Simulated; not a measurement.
# Grüneisen parameters and expansion of CdSe (F-43m)

Which modes of CdSe drive its thermal expansion? The starting cell is a computed one from a database.

Method: DFT LDA, scalar-relativistic, plane waves, PAW.

### 1. The starting structure

Symmetry: F-43m, No. 216, cubic system. The conventional cell has a = 6.141 Å, b = 6.141 Å, c = 6.141 Å, α = 90.00°, β = 90.00°, γ = 90.00°. Nearest to Cd lie 4 Se at 2.66 Å. Nearest to Se lie 4 Cd at 2.66 Å. Farther neighbours and most contacts between anions are not listed.

### 2. Probe on a coarse mesh

A cheap single point shows whether the cell is a metal or an insulator and how far it is from rest; that sets the k-mesh and the occupations of what follows.

input.yaml

```yaml
crystal:
  lattice:
    - [0.0, 3.0702711986, 3.0702711986]
    - [3.0702711986, 0.0, 3.0702711986]
    - [3.0702711986, 3.0702711986, 0.0]
  atoms:
    - { symbol: Cd, position: [0.0, 0.0, 0.0] }
    - { symbol: Se, position: [0.75, 0.75, 0.75] }
kpoints:
  mp_grid: { grid: [6, 6, 6] }
hamiltonian:
  xc: lda
scf:
  occupations: { method: gaussian, width: 0.1 }
output:
  forces: true
  stress: true
  eigenvalues: true
```

Command:

```console
dft run input.yaml --threads 4 --pin off --max-ram 8192MiB --backend cpu --events-out ev --progress --plain --runs-dir out
```

Numbers of over 12 decimals in the logs are rounded to 6 here.

The program printed:

```text
Engine: dft, aarch64-unknown-linux-gnu
Pseudopotentials: kind: paw
Pseudopotential: Cd, paw, valence charge 20, recommended cutoff 420 eV (normal), Cd.paw
Pseudopotential: Se, paw, valence charge 16, recommended cutoff 420 eV (normal), Se.paw
Functional definition: SPW92
  exchange = slater_x
  correlation = pw_c
Crystal: 2 atoms, lattice volume = 57.884 Å³
Basis set: ecut = 420 eV, 1139 PW (Γ)
Bands: 22, of which v1, the nominal top of the filled ones, is band 18 counted from 1 (17 counted from 0)
Symmetry: 24 space group operations
Space group: F-43m (ITA 216), of the structure as read, at distance tolerance 3.9e-5 Å
k-points: 16 of 216 (time reversal used)
Non-local potential: Cd, projectors of the file, l = 0: 3, l = 1: 2, l = 2: 2, l = 3: 1
Non-local potential: Se, projectors of the file, l = 0: 2, l = 1: 2, l = 2: 3, l = 3: 1
PAW form: soft (Blöchl's): semilocal exchange-correlation on the pseudo side does not see the compensation charge
PAW frozen core: Cd, regenerated for the run's functional, and the local potential with it (the file was generated under x = pbe(κ = 0.804, μ = 0.219515), c = pbe(β = 0.066725))
PAW frozen core: Se, regenerated for the run's functional, and the local potential with it (the file was generated under x = pbe(κ = 0.804, μ = 0.219515), c = pbe(β = 0.066725))
PAW one-centre angular grid: Cd, 590 points (default); XC on 64 Gauss nodes
PAW one-centre angular grid: Se, 590 points (default); XC on 64 Gauss nodes
Initial density: superposition of atomic densities (neutral atoms: chi_scale 0, normalization atom), corrected by the library's trained network
Initial wavefunctions: pseudopotential atomic-orbital guess
Functional: x = slater, c = lda
SCF iter   1: F=—  HF=-13502.199411 eV  |F-HF|=—  |Δ(HF+E_count)|=         —  Δρ=7.10e-3  dr2=2.36e-2  ethr=1.77e-3  ⟨swp⟩=5.4  Hψ=1480  notcnv=0
preconditioner: auto → none  [insulator: Δε(μ)=0.210 eV  Ē_g=11.811 eV  σ=0.100 eV  W_gap=0.85  n_scr=14 (ndim 8)  ℏωp=20.7 eV  f_vac=0.215  D(μ)=0.06/eV (n_scr^D=0)  ε∞_Penn≈4.1]
SCF iter   2: F=—  HF=-13502.192413 eV  |F-HF|=—  |Δ(HF+E_count)|=   7.00e-3  Δρ=2.43e-3  dr2=1.48e-3  ethr=6.56e-5  ⟨swp⟩=2.2  Hψ=718  notcnv=0
SCF iter   3: F=—  HF=-13502.192114 eV  |F-HF|=—  |Δ(HF+E_count)|=   2.98e-4  Δρ=1.11e-3  dr2=3.08e-4  ethr=4.10e-6  ⟨swp⟩=2.2  Hψ=504  notcnv=0
SCF iter   4: F=—  HF=-13502.192080 eV  |F-HF|=—  |Δ(HF+E_count)|=   3.43e-5  Δρ=2.37e-4  dr2=4.29e-5  ethr=8.56e-7  ⟨swp⟩=2.0  Hψ=481  notcnv=0
SCF iter   5: F=—  HF=-13502.192060 eV  |F-HF|=—  |Δ(HF+E_count)|=   1.99e-5  Δρ=2.45e-5  dr2=3.07e-7  ethr=1.19e-7  ⟨swp⟩=2.0  Hψ=481  notcnv=0
SCF iter   6: F=-13502.192060 eV  HF=-13502.192060 eV  |F-HF|=2.84e-9  |Δ(HF+E_count)|=   3.42e-8  Δρ=5.92e-6  dr2=1.40e-8  ethr=2.78e-10  ⟨swp⟩=5.1  Hψ=1470  notcnv=0
SCF 1 converged in 6 iterations: F = -13502.192060 eV  dr2 = 1.40e-8
  greatest PAW one-centre occupation: 1.000 electrons in one spin orbital (limit 2), on the Cd atom at site 0 (counted from 0), in its partial waves of l = 0
SCF converged after 6 iterations
Free energy (F): -13502.192060 eV
Harris-Foulkes:  -13502.192060 eV  (|F-HF|=2.84e-9)
Internal energy: -13502.191918 eV  (E = F + TS)
E sigma→0 (E₀):  -13502.191989 eV
Entropy (-TS):   -0.000141 eV (-0.071 meV/atom)
Fermi energy:    6.904791 eV
--- Per-component energies (eV) ---
  E_band       = -915.298683
  E_kinetic    = 623.589931
  E_local      = -6455.107391  (includes V_loc(G=0)·N_el)
  E_nonlocal   = -548.175795
  E_hartree    = 3055.908236
  E_xc         = -278.439576
  E_vxc        = -319.026608  (∫ρ·V_xc dr)
  E_paw        = -5774.664269  (= ΣΔE_a)
  E_vpaw       = -328.398401  (= ΣTr[D̂ρ^β])
  E_aug_tail   = -0.000633  (compensation charges beyond the density's cutoff)
  E_ewald      = -4128.286353
  E_core_change = 2.983931  (= ΣΔE_core)
  E_smearing   = -0.000141  (= −TS)
  E_closure    = -0.000000  (closes the sum)
  Σ components = -13502.192060   (vs F -13502.192060, Δ=0.00e0)
--- Forces (eV/Å), atoms counted from 1 ---
  atom   1  Cd    -0.00000000     0.00000000    -0.00000000
  atom   2  Se     0.00000000    -0.00000000     0.00000000
  max |Σ_I F_I| component: 8.79e-17 eV/Å
--- Stress (GPa, compression-positive) ---
       -3.249092      -0.000000      -0.000000
       -0.000000      -3.249092       0.000000
       -0.000000       0.000000      -3.249092
  P = ⅓ Tr σ = -3.2491 GPa (-32.491 kbar)
--- Band table (eV; the first three rows and the last of 16) ---
  k-point 0: bands = [... 14 lower, -0.7373, 6.7525, 6.7525, 6.7525, 7.0233, 12.5560, 12.5560, 12.5560]
  k-point 1: bands = [... 14 lower, -0.7382, 4.9959, 6.5504, 6.5504, 8.4070, 12.2666, 12.8694, 12.8694]
  k-point 2: bands = [... 14 lower, -0.7244, 3.2607, 6.1933, 6.1933, 8.9022, 13.0384, 13.1219, 13.1219]
  k-point 15: bands = [... 14 lower, -0.3230, 2.7845, 4.6797, 4.6965, 10.9574, 11.1585, 14.0672, 14.5541]
```

Wall time 1.5 s (4 threads of Arm Neoverse V2, shared host); peak memory 0.35 GiB.

This step gave:

- pressure: -3.249 GPa
- volume per atom: 28.94 Å³/atom
- gap on the k-mesh: 0.2707 eV

The start is under -3.2 GPa at this level and looks like an insulator or semiconductor on this mesh.

### 3. Relaxation

Phonons are second derivatives about a minimum, so cell and atoms are relaxed first, inside the symmetry of the start.

input.yaml, the sections that differ from step 2:

```yaml
kpoints:
  mp_grid: { grid: [10, 10, 10] }
scf:
  occupations: { method: gaussian, width: 0.01 }
output:
  forces: true
  stress: true
  eigenvalues: true
  write_density: true
  write_potential: true
  elf: true
  volumetric_format: npy
relax:
  adjacent_minimum: "off"
  f_tol: 0.005
  max_steps: 80
  cell: { stress_tol: 0.05 }
# crystal, hamiltonian: as in step 2
```

The program printed:

```text
[...]
Crystal: 2 atoms, lattice volume = 57.884 Å³
Basis set: ecut = 420 eV, 1139 PW (Γ)
Bands: 22, of which v1, the nominal top of the filled ones, is band 18 counted from 1 (17 counted from 0)
Symmetry: 24 space group operations
[...]
k-points: 47 of 1000 (time reversal used)
[...]
SCF iter   1: F=—  HF=-13502.205501 eV  |F-HF|=—  |Δ(HF+E_count)|=         —  Δρ=7.19e-3  dr2=2.47e-2  ethr=1.77e-3  ⟨swp⟩=5.9  Hψ=4491  notcnv=0
[...]
SCF iter   6: F=-13502.197809 eV  HF=-13502.197809 eV  |F-HF|=3.66e-9  |Δ(HF+E_count)|=   2.75e-8  Δρ=6.47e-6  dr2=1.75e-8  ethr=2.78e-10  ⟨swp⟩=8.0  Hψ=6840  notcnv=0
SCF 1 converged in 6 iterations: F = -13502.197809 eV  dr2 = 1.75e-8
[...]
relax step   1: F+E_penalty+E_count = -13502.19780856 eV  Δ(F+E_penalty+E_count) = +0.000e0 eV  max|allowed force component| = 9.946e-17 eV/Å  Δτ_max = 0.0000 Å  P = -3.261 GPa  Ω = 57.884 Å³  (6 SCF iters, dr2 threshold 1.00e-7 eV, accepted)
Crystal: 2 atoms, lattice volume = 52.983 Å³
Basis set: ecut = 420 eV, 1037 PW (Γ)
[...]
iter 1 solved again at ethr=9.89e-6 eV; its pass at ethr=3.10e-3 eV (dr2=3.56e-3 eV) is discarded
[...]
SCF iter   6: F=-13502.233239 eV  HF=-13502.233239 eV  |F-HF|=2.67e-9  |Δ(HF+E_count)|=   6.03e-8  Δρ=2.57e-6  dr2=2.43e-9  ethr=1.21e-10  ⟨swp⟩=8.8  Hψ=6830  notcnv=0
SCF 2 converged in 6 iterations: F = -13502.233239 eV  dr2 = 2.43e-9
relax step   2: F+E_penalty+E_count = -13502.23323866 eV  Δ(F+E_penalty+E_count) = -3.543e-2 eV  max|allowed force component| = 4.684e-17 eV/Å  Δτ_max = 0.0000 Å  P = +1.394 GPa  Ω = 52.983 Å³  energy of the carried Pulay correction = +7.466e-4 eV  (6 SCF iters, dr2 threshold 2.00e-7 eV, accepted)
Crystal: 2 atoms, lattice volume = 54.362 Å³
Basis set: ecut = 420 eV, 1067 PW (Γ)
[...]
SCF iter   4: F=-13502.238138 eV  HF=-13502.238138 eV  |F-HF|=1.75e-8  |Δ(HF+E_count)|=   5.98e-6  Δρ=1.73e-5  dr2=1.15e-7  ethr=5.56e-10  ⟨swp⟩=7.1  Hψ=7597  notcnv=0
SCF 3 converged in 4 iterations: F = -13502.238138 eV  dr2 = 1.15e-7
relax step   3: F+E_penalty+E_count = -13502.23813787 eV  Δ(F+E_penalty+E_count) = -4.899e-3 eV  max|allowed force component| = 4.799e-17 eV/Å  Δτ_max = 0.0000 Å  P = -0.167 GPa  Ω = 54.362 Å³  energy of the carried Pulay correction = +5.301e-4 eV  (4 SCF iters, dr2 threshold 2.00e-7 eV, accepted)
[...]
relax step   4: F+E_penalty+E_count = -13502.23824330 eV  Δ(F+E_penalty+E_count) = -1.054e-4 eV  max|allowed force component| = 2.949e-17 eV/Å  Δτ_max = 0.0000 Å  P = -0.007 GPa  Ω = 54.211 Å³  energy of the carried Pulay correction = +5.535e-4 eV  (4 SCF iters, dr2 threshold 6.96e-8 eV, accepted)
[...]
SCF iter   6: F=-13502.237657 eV  HF=-13502.237657 eV  |F-HF|=3.64e-12  |Δ(HF+E_count)|=  7.28e-12  Δρ=1.94e-7  dr2=5.66e-12  ethr=1.00e-12  ⟨swp⟩=5.0  Hψ=4246  notcnv=0
SCF 5 converged in 6 iterations: F = -13502.237657 eV  dr2 = 5.66e-12
relax step   5: F+E_penalty+E_count = -13502.23765682 eV  Δ(F+E_penalty+E_count) = +5.865e-4 eV  max|allowed force component| = 3.527e-17 eV/Å  Δτ_max = 0.0000 Å  P = -0.006 GPa  Ω = 54.211 Å³  stress off target by 6.04e-3 GPa  SCF on the basis re-selected at this cell (its energy is not comparable with the rows above)  (6 SCF iters)
basis re-selected at this cell: Δ(F+E_penalty+E_count) = +5.865e-4 eV, ΔP = +0.001 GPa vs the last step (what re-selecting the basis moved, of the pressure what is left beyond the Pulay correction that the steps carried, after the strain that the cell walked since its last selection, with what the two solves' SCF thresholds leave and, on support functions, any second-order correction that the steps lacked; it is no m [...]
SCF converged after 6 iterations
Free energy (F): -13502.237657 eV
[...]
Internal energy: -13502.237657 eV  (E = F + TS)
E sigma→0 (E₀):  -13502.237657 eV
Fermi energy:    7.904638 eV
[...]
--- Stress (GPa, compression-positive) ---
       -0.006038      -0.000000      -0.000000
       -0.000000      -0.006038       0.000000
       -0.000000       0.000000      -0.006038
  P = ⅓ Tr σ = -0.0060 GPa (-0.060 kbar)
--- Band table (eV; the first three rows and the last of 47) ---
  k-point 0: bands = [... 14 lower, 0.0573, 7.7022, 7.7022, 7.7022, 8.1068, 13.5126, 13.5126, 13.5126]
  k-point 1: bands = [... 14 lower, 0.0563, 6.6898, 7.6115, 7.6115, 8.9673, 13.3372, 13.6566, 13.6566]
  k-point 2: bands = [... 14 lower, 0.0566, 5.4583, 7.3902, 7.3902, 9.6752, 13.3207, 13.9501, 13.9501]
  k-point 46: bands = [... 14 lower, 0.5748, 3.4430, 5.3164, 5.3308, 12.3248, 12.5681, 14.5854, 15.3310]
--- Relaxed structure (4 steps of the walk, 4 accepted, 1 SCFs on fresh bases) ---
  F+E_penalty+E_count = -13502.23765682 eV   max|allowed force component| = 3.527e-17 eV/Å   (the final SCF, on the basis selected at the relaxed cell)
  cell:  # Å, volume = 54.2109 Å³
    - [0, 3.003900, 3.003900]
    - [3.003900, 0, 3.003900]
    - [3.003900, 3.003900, 0]
  atoms:
    - { symbol: Cd, position: [0, 0, 0] }
    - { symbol: Se, position: [0.75, 0.75, 0.75] }
```

Run time: 7 s. Hardware: 4 threads; peak memory 0.44 GiB.

The steps of the relaxation:

```tsv
step	energy less that of the first step (eV)	largest force component (eV/Å)	pressure (GPa)	volume (Å³)
1	0.0000	0.0000	-3.26	57.88
2	-0.0354	0.0000	1.39	52.98
3	-0.0403	0.0000	-0.17	54.36
4	-0.0404	0.0000	-0.01	54.21
5*	-0.0398	0.0000	-0.01	54.21
```

Relaxation steps marked * repeat the geometry before them on a plane-wave basis chosen anew for their cell, so energy and pressure can jump there.

Forces are held to the 24 operations that the run works with; a distortion that breaks them can't arise in this run.

```tsv
conventional cell, symmetrised	before	after	change
a (Å)	6.141	6.008	-2.2 %
b (Å)	6.141	6.008	-2.2 %
c (Å)	6.141	6.008	-2.2 %
volume (Å³/atom)	28.94	27.11	-6.3 %
```

Final coordinates:

```cif
data_structure
_symmetry_space_group_name_H-M 'P 1'
_symmetry_Int_Tables_number 1
_cell_length_a 4.2482
_cell_length_b 4.2482
_cell_length_c 4.2482
_cell_angle_alpha 60.000
_cell_angle_beta 60.000
_cell_angle_gamma 60.000
_cell_volume 54.21
loop_
_atom_site_label
_atom_site_type_symbol
_atom_site_fract_x
_atom_site_fract_y
_atom_site_fract_z
_atom_site_occupancy
Cd1 Cd 0.00000 0.00000 0.00000 1
Se2 Se 0.75000 0.75000 0.75000 1
```

Numbers from this step:

- pressure: -0.006038 GPa
- gap on the k-mesh: 0.4047 eV
- volume per atom: 27.11 Å³/atom

ELF in the ac plane of a cell with a along [110], b along [-110] and c along [001] of the cube at fractional y = 0.000, with atoms of Cd and Se within 0.2 Å of it. It is the smooth field of the valence electrons, not physical close to the nuclei.

Values, 9 rows by 16 columns, each cell a mean:
```
0.60 0.36 0.18 0.15 0.15 0.16 0.28 0.53 0.60 0.36 0.18 0.15 0.15 0.16 0.28 0.53
0.22 0.18 0.11 0.03 0.02 0.08 0.16 0.21 0.22 0.18 0.11 0.03 0.02 0.08 0.16 0.21
0.09 0.07 0.03 0.01 0.01 0.02 0.05 0.08 0.09 0.07 0.03 0.01 0.01 0.02 0.05 0.08
0.02 0.02 0.03 0.07 0.08 0.04 0.02 0.02 0.02 0.02 0.03 0.07 0.08 0.04 0.02 0.02
0.01 0.07 0.28 0.48 0.51 0.36 0.13 0.02 0.01 0.07 0.28 0.48 0.51 0.36 0.13 0.02
0.05 0.33 0.66 0.73 0.73 0.71 0.46 0.10 0.05 0.33 0.66 0.73 0.73 0.71 0.46 0.10
0.14 0.46 0.75 0.47 0.33 0.73 0.61 0.19 0.14 0.46 0.75 0.47 0.33 0.73 0.61 0.19
0.28 0.27 0.66 0.71 0.67 0.74 0.37 0.26 0.28 0.27 0.66 0.71 0.67 0.74 0.37 0.26
0.70 0.37 0.29 0.58 0.62 0.38 0.28 0.61 0.70 0.37 0.29 0.58 0.62 0.38 0.28 0.61
```
Columns run along a (8.5 Å), rows up along c (6.0 Å), edges of the conventional cell, whose origin can differ from the input's. Atoms in or near the plane, at fractional coordinates: Cd at (0.50, 0.00), Cd at (0.00, 0.00), Se at (0.75, 0.25), Se at (0.25, 0.25).

Valence density in the ac plane of a cell with a along [110], b along [-110] and c along [001] of the cube at fractional y = 0.000, with atoms of Cd and Se within 0.2 Å of it. It is the smooth field of the valence electrons, not physical close to the nuclei.

Ten steps, logarithmic in the rise over the least value, from '_' (0 e/Å³) to '@' (31 e/Å³), each cell a mean:
```
%%##--..__________::++%%%%##--..__________::++%%
**==::____________..--++**==::____________..--++
::..________________..::::..________________..::
________________________________________________
________________________________________________
________________________________________________
________________________________________________
________________________________________________
__________......__________________......________
______....::--::..____________....::--::..______
______..--****==::..__________..--****==::..____
____..::++@@@@##--..________..::++@@@@##--..____
......::==%%@@**--............::==%%@@**--......
--::..::::====--::..::----::..::::====--::..::--
##**--....::::....::==####**--....::::....::==##
@@##==....______..::**%%@@##==....______..::**%%
```
Columns run along a (8.5 Å), rows up along c (6.0 Å), edges of the conventional cell, whose origin can differ from the input's. Atoms in or near the plane, at fractional coordinates: Cd at (0.50, 0.00), Cd at (0.00, 0.00), Se at (0.75, 0.25), Se at (0.25, 0.25).

Electrostatic potential energy in the ac plane of a cell with a along [110], b along [-110] and c along [001] of the cube at fractional y = 0.000, with atoms of Cd and Se within 0.2 Å of it. With pseudopotentials it is smooth inside the atoms' cores, unlike the true potential.

Values in eV, 9 rows by 16 columns, each cell a mean:
```
-17  -9   7  12  12  10  -3 -16 -17  -9   7  12  12  10  -3 -16
  1   7  11  12  12  12   9   3   1   7  11  12  12  12   9   3
 12  12  12  12  12  12  12  12  12  12  12  12  12  12  12  12
 13  13  13  12  12  13  13  13  13  13  13  12  12  13  13  13
 13  13  12  11  10  11  13  13  13  13  12  11  10  11  13  13
 13  12   5  -6  -7   1  11  13  13  12   5  -6  -7   1  11  13
 11   9  -5  -3   0  -9   7  11  11   9  -5  -3   0  -9   7  11
 -5   3   0  -8  -8  -4   4  -3  -5   3   0  -8  -8  -4   4  -3
-18 -12   6   8   7   8  -6 -18 -18 -12   6   8   7   8  -6 -18
```
Columns run along a (8.5 Å; values clipped at the 3rd and 97th percentile), rows up along c (6.0 Å), edges of the conventional cell, whose origin can differ from the input's. Atoms in or near the plane, at fractional coordinates: Cd at (0.50, 0.00), Cd at (0.00, 0.00), Se at (0.75, 0.25), Se at (0.25, 0.25).

The relaxation ends with a pressure of -0.01 GPa.

### 4. Tight relaxation

The relaxation is repeated with tighter thresholds on force and stress, since phonons are sensitive to what is left; a change of mesh or smearing in the input moves the cell too.

input.yaml

```yaml
crystal:
  lattice:
    - [0.0, 3.0039002144, 3.0039002144]
    - [3.0039002144, 0.0, 3.0039002144]
    - [3.0039002144, 3.0039002144, 0.0]
  atoms:
    - { symbol: Cd, position: [0.0, 0.0, 0.0] }
    - { symbol: Se, position: [0.75, 0.75, 0.75] }
kpoints:
  mp_grid: { grid: [12, 12, 12] }
hamiltonian:
  xc: lda
scf:
  occupations: { method: fixed }
output:
  forces: true
  stress: true
  eigenvalues: true
relax:
  adjacent_minimum: "off"
  f_tol: 0.001
  max_steps: 60
  cell: { stress_tol: 0.01 }
```

The program printed:

```text
[...]
Crystal: 2 atoms, lattice volume = 54.211 Å³
Basis set: ecut = 420 eV, 1067 PW (Γ)
Bands: 22, of which v1, the nominal top of the filled ones, is band 18 counted from 1 (17 counted from 0)
Symmetry: 24 space group operations
[...]
k-points: 72 of 1728 (time reversal used)
[...]
k-point 71: bands = [... 14 lower, 0.5880, 3.4520, 5.2805, 5.2939, 12.7600, 12.7627, 14.0547, 15.1249]
--- Relaxed structure (1 steps of the walk, 1 accepted, 1 SCFs on fresh bases) ---
[...]
cell:  # Å, volume = 54.2109 Å³
    - [0.0, 3.0039002144, 3.0039002144]
    - [3.0039002144, 0.0, 3.0039002144]
    - [3.0039002144, 3.0039002144, 0.0]
  atoms:
    - { symbol: Cd, position: [0.0, 0.0, 0.0] }
    - { symbol: Se, position: [0.750000, 0.750000, 0.750000] }
[key lines of the parts left out:]
SCF converged after 6 iterations
Free energy (F): -13502.237873 eV
Fermi energy:    7.701905 eV
P = ⅓ Tr σ = -0.0056 GPa (-0.056 kbar)
```

It took 4 s on 4 threads; peak memory 0.46 GiB.

Little changed from the start: no atom moved by 0.005 Å and no cell edge by 0.1 %.

This step gave:

```yaml
pressure: -0.005572 GPa
gap_on_the_k_mesh: 0.4049 eV
```

The residual pressure is -0.0056 GPa, small enough for phonons.

[end of part 1 of 3]

[Logs are printed without paths, hosts, clocks, repeated set-up lines and the standing remarks that a program may print on its own settings, such as how far it seeks lower states.]

[Hosts, paths, dates, database ids (printed as entryN), source tags and the programs' standing remarks are cut or masked in the printed files.]

[A step with changed settings may run another functional than the one named; its input shows which.]

[Of the runs on displaced cells, only some may be shown.]
